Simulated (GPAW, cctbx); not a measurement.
# ZnF2: deformation density and structure factors from DFT

Question: by how much does bonding change the X-ray structure factors of ZnF2, how firmly does DFT give the change, and what does a routine refinement make of it?

The structure was built from the rutile structure type, with a starting volume within about 10 % of a database entry's, and then relaxed; it need not be the stable form. All numbers below are calculated.

## Step 1: Relax the structure

The density hangs on the geometry, so cell and atoms are relaxed first, with the symmetry held. The cutoff is set higher than for the density because stress converges slowly with plane waves.

Settings: GPAW 26.7.0, PBE, 900 eV, 5×3×3 k-points (along the axes of the calculation cell), Fermi–Dirac width 0.05 eV, BFGS to 0.03 eV/Å.

```text
cell
1.0
     0.000000000    0.000000000    3.241347078
     4.911131936    0.000000000    0.000000000
     0.000000000    4.911131936    0.000000000
Zn F
2 4
Direct
0.000000000 0.000000000 0.000000000
0.500000000 0.500000000 0.500000000
0.000000000 0.304000000 0.304000000
0.000000000 0.696000000 0.696000000
0.500000000 0.196000000 0.804000000
0.500000000 0.804000000 0.196000000
```

```console
$ OMP_NUM_THREADS=1 mpirun -n 4 gpaw python run.py > gpaw.log
```

```text
BFGS:    0      -23.402414        0.674233
BFGS:    1      -23.415864        0.639754
BFGS:    2      -23.488560        0.190561
BFGS:    3      -23.491443        0.162846
BFGS:    4      -23.497636        0.068450
BFGS:    5      -23.495153        0.036004
BFGS:    6      -23.493968        0.028167
cell  3.1498 4.7836 4.7836  90.00 90.00 90.00
volume 72.078 A^3, largest force 0.004 eV/A, largest stress 0.38 GPa
```

After 6 steps the volume has changed by -7.8 % and the energy by -0.092 eV; the largest stress left is 0.38 GPa. It took 61 s on 4 cores of Intel(R) Xeon(R) 6975P-C (Granite Rapids) (shared host), peak memory 1 GiB.

Relaxed structure: P4_2/mnm (no. 136), a = 4.7836 Å, b = 4.7836 Å, c = 3.1498 Å, α = 90.00°, β = 90.00°, γ = 90.00°.

| atom | mult. | x | y | z |
| --- | --- | --- | --- | --- |
| Zn1 | 2 | 0 | 0 | 0 |
| F1 | 4 | 0.3037 | 0.3037 | 0 |

## Step 2: Density and charge transfer

X-rays see the whole electron density, so the PAW density is rebuilt with its core regions. Subtracting spherical free atoms from the same code cancels the cores and leaves the deformation density Δρ, the part due to bonding.

Settings: PBE, 550 eV, 6×4×4 k-points (along the axes of the calculation cell), Fermi–Dirac width 0.05 eV; primitive cell of 6 atoms.

```console
$ OMP_NUM_THREADS=1 mpirun -n 4 gpaw python run.py > gpaw.log
```

```text
|iter:   1|       0s |  -25.698081 | -0.08 |       |
|iter:   2|       0s |  -25.045980 | -1.30 | -1.08 |
|iter:   3|       1s |  -23.128674 | +0.01 | -1.13 |
...
|iter:   8|       4s |  -23.125568c| -6.18 | -3.93 |
|iter:   9|       5s |  -23.125568c| -7.34 | -4.60c|
|iter:  10|       6s |  -23.125568c| -7.80c| -4.88c|
```

```text
grid (36, 54, 54)  electrons 96.000  moved by bonding 1.356 e
deformation density beyond 0.5 A of the nuclei: max 0.171, min -0.100 e/A^3
atom        x       y       z   Voronoi charge  moment
Zn1    0.0000  0.0000  0.0000      0.414       0.00
Zn2    0.5000  0.5000  0.5000      0.414       0.00
F 3    0.0000  0.3037  0.3037     -0.207       0.00
F 4    0.0000  0.6963  0.6963     -0.207       0.00
F 5    0.5000  0.1963  0.8037     -0.207       0.00
F 6    0.5000  0.8037  0.1963     -0.207       0.00
mean inner potential of superposed free atoms 12.766 V
total magnetic moment 0.000 muB
```

Deformation density in a plane through the shortest contact of the Zn atom at the origin, in 0.01 e/Å³ (clipped at ±99); x from -1.6 to 3.7 Å, y from 2.4 down to -2.4 Å:

```text
 -1   0   3  12   .   .  13   4   0  -1  -1   0   3   9  12  12
 -1   0   4  16   .   .  17   5   1  -1  -1  -1   0   4   8   6
 -1   0   2   9  11   9  11   3   0  -1  -1  -2  -3  -3  -2  -2
 -1  -1  -1   1   5   5   2  -1  -1  -1   0  -1  -3  -6  -8  -7
  3  -1  -4  -8  -8  -8  -8  -5  -1   2   4   5   3  -3  -6  -5
 11   4  -6  -7   .   .  -6  -7   3  11   .   .  11   1  -4  -2
  4   7  -6   1   .   .   6  -7   6   9   .   .   6   2  -2   0
 11   4  -6  -7   .   .  -6  -7   3  11   .   .  11   1  -4  -2
  3  -1  -4  -8  -8  -8  -8  -5  -1   2   4   5   3  -3  -6  -5
 -1  -1  -1   1   5   5   2  -1  -1  -1   0  -1  -3  -6  -8  -7
 -1   0   2   9  11   9  11   3   0  -1  -1  -2  -3  -3  -2  -2
 -1   0   4  16   .   .  17   5   1  -1  -1  -1   0   4   8   6
 -1   0   3  12   .   .  13   4   0  -1  -1   0   3   9  12  12
```

Atoms in or within 0.15 Å of the plane: Zn (0.0, 0.0), F (2.0, 0.0), F (0.0, 2.1), F (0.0, -2.1) Å. Dots mark points within about 0.45 Å of a nucleus; large values next to them are atomic features.

F gains most (-0.21 e) and Zn loses most (+0.41 e), as electronegativity suggests. Such charges fall far short of formal ones, since overlapping free atoms already put density on their neighbours. Along the shortest contact from the Zn atom at the map's origin, Zn–F at 2.05 Å, Δρ is -0.01 e/Å³ at the midpoint and highest, +0.14, 1.47 Å from Zn (points within 0.5 Å of a nucleus left out): little sits at the middle, as in a polar contact, whose build-up shifts to the more electronegative atom. At the midpoints of other shortest contacts it is -0.03 (F–F, 2.66 Å) and -0.03 (Zn–Zn, 3.15 Å) e/Å³. Point values carry grid noise of about 0.01 e/Å³. The run needed 10 iterations, 12 s.

## Step 3: Structure factors

The Fourier components of Δρ, added to those of the free atoms, give the static X-ray structure factors; the Mott–Bethe relation turns them into the Fourier components V of the potential that fast electrons feel.

```text
static structure factors of the conventional cell: F in electrons, V (Mott-Bethe) in volts
   h  k  l      d  |F| table  |F| free   |F| DFT   change   |V| free  |V| DFT  change %
   1  1  0  3.3825    55.718    55.690    55.433   -0.256     6.002    6.189      3.1
   1  0  1  2.6307    40.175    40.115    39.706   -0.410     3.510    3.690      5.1
   2  0  0  2.3918    27.433    27.399    26.809   -0.589     1.630    1.844     13.1
   1  1  1  2.3051    22.852    22.696    23.398    0.702     3.164    2.927     -7.5
   2  1  0  2.1393    14.438    14.341    14.757    0.417     2.000    1.878     -6.1
   2  1  1  1.7697    48.179    47.867    48.157    0.290     4.269    4.211     -1.4
   2  2  0  1.6913    54.258    53.916    54.255    0.339     5.102    5.041     -1.2
   0  0  2  1.5749    59.440    59.097    59.479    0.383     5.821    5.760     -1.0
   3  1  0  1.5127    34.186    33.957    34.085    0.127     2.321    2.302     -0.8
   2  2  1  1.4900     7.087     7.063     7.123    0.060     0.984    0.976     -0.9
   1  1  2  1.4277    39.942    39.717    39.896    0.180     3.140    3.117     -0.7
   3  0  1  1.4226    52.650    52.393    52.630    0.236     4.906    4.876     -0.6
   3  1  1  1.3636     8.299     8.284     8.295    0.011     1.152    1.151     -0.1
   3  2  0  1.3267     5.328     5.322     5.300   -0.022     0.739    0.742      0.3
```

The largest X-ray change is +0.70 e on 111, 3.1 % of |F|. For electrons V goes as (Z − F)/g², so a change of F counts against Z − F, which is small at low angle and wherever the atoms' terms cancel: |V| of 200 moves by +13.1 % (1.63 to 1.84 V) against -2.1 % in |F|. The last three rows still change by up to 0.24 e; the table stops while the angles are still low. The tabulated Hartree–Fock atoms differ from the free DFT atoms by up to 0.34 e, so the choice of reference atom matters too.

## Step 4: Convergence

Cutoff and k-mesh: one is changed at a time, to find what the result needs.

```csv
run,ΔF 111 (e),ΔF 200 (e),ΔF 210 (e),q(F) (e),moved (e),time
550 eV 6×4×4,+0.702,-0.589,+0.417,-0.207,1.356,12 s
250 eV 6×4×4,+0.250,-0.223,+0.099,-0.178,2.808,7.9 s
350 eV 6×4×4,+0.646,-0.547,+0.375,-0.202,1.530,9.4 s
750 eV 6×4×4,+0.704,-0.590,+0.418,-0.207,1.349,16 s
550 eV 2×2×2,+0.720,-0.594,+0.421,-0.209,1.378,6.6 s
550 eV 4×3×3,+0.702,-0.589,+0.417,-0.207,1.356,11 s
550 eV 1×1×1 (unsound),+0.964,-0.690,+0.466,-0.251,1.714,5.7 s
```

Within 0.01 e of the base on all three: 550 eV 4×3×3 and 750 eV 6×4×4. The largest error, 0.452 e, comes with 250 eV 6×4×4. The moved charge is off by up to 107 % among these runs. The run marked unsound (k-mesh far too coarse) misses ΔF(111) by 0.262 e. Times are from shared hosts.

## Step 5: What a spherical-atom refinement makes of it

Routine crystallography fits spherical atoms. To see the bias, intensities are simulated from tabulated atoms plus the DFT change ΔF, so that bonding alone can misfit (3102 reflections of the full sphere, merged to the counts below, to 0.45 Å, 0.5 % proportional noise plus counting noise, assumed isotropic U as listed, Δρ smeared by the mean U) and refined with cctbx over different ranges.

```
                    range  data      R1  GooF  U Zn1 (true 0.0034)  U F1 (true 0.0048)  largest shift (Å)  Δρ max, min (e/Å³)
                 all data   253  0.0043  1.67               0.0034              0.0048             0.0001         0.25, -0.17
 low resolution, d > 0.84    45  0.0042  3.19               0.0034              0.0048             0.0001         0.11, -0.12
     high order, d < 0.75   193  0.0042  1.11               0.0034              0.0047             0.0001         0.15, -0.11
occupancies free, d > 0.7    74  0.0040  2.14               0.0034              0.0056             0.0001         0.09, -0.13
```

With all data GooF is 1.67, so the misfit of spherical atoms stands above the noise; the top residual peak lies 0.32 Å from F and 2.06 Å from Zn. No U is off by more than 3 s.u. at low resolution. With Zn1 held at 1 and the scale free, the other occupancies refine to F1 1.019(0.003), on sites that are all full: they absorb part of the misfit, and only ratios to the fixed site mean anything.

## Step 6: Answer

Bonding moves 1.36 e in the primitive cell of ZnF2 and changes the structure factors of the conventional cell in the table above by at most 0.70 e (111, 3.1 %). The shortest bond, Zn–F, has Δρ = -0.01 e/Å³ at its midpoint, low for a shared bond; with the charge transfer this is a polar contact. Within 0.01 e of the base on all three: 550 eV 4×3×3 and 750 eV 6×4×4. The largest error, 0.452 e, comes with 250 eV 6×4×4. The moved charge is off by up to 107 % among these runs. With all data GooF is 1.67, so the misfit of spherical atoms stands above the noise. Limits: static density, frozen cores, no spin–orbit coupling.

[Outputs are excerpts: Python notices, other lines and further rows are left out; steps that failed or that the build refused (PBEsol, TPSS) are not shown.]

[Logs are printed without paths, hosts, clocks, repeated set-up lines and the standing remarks that a program may print on its own settings, such as how far it seeks lower states.]
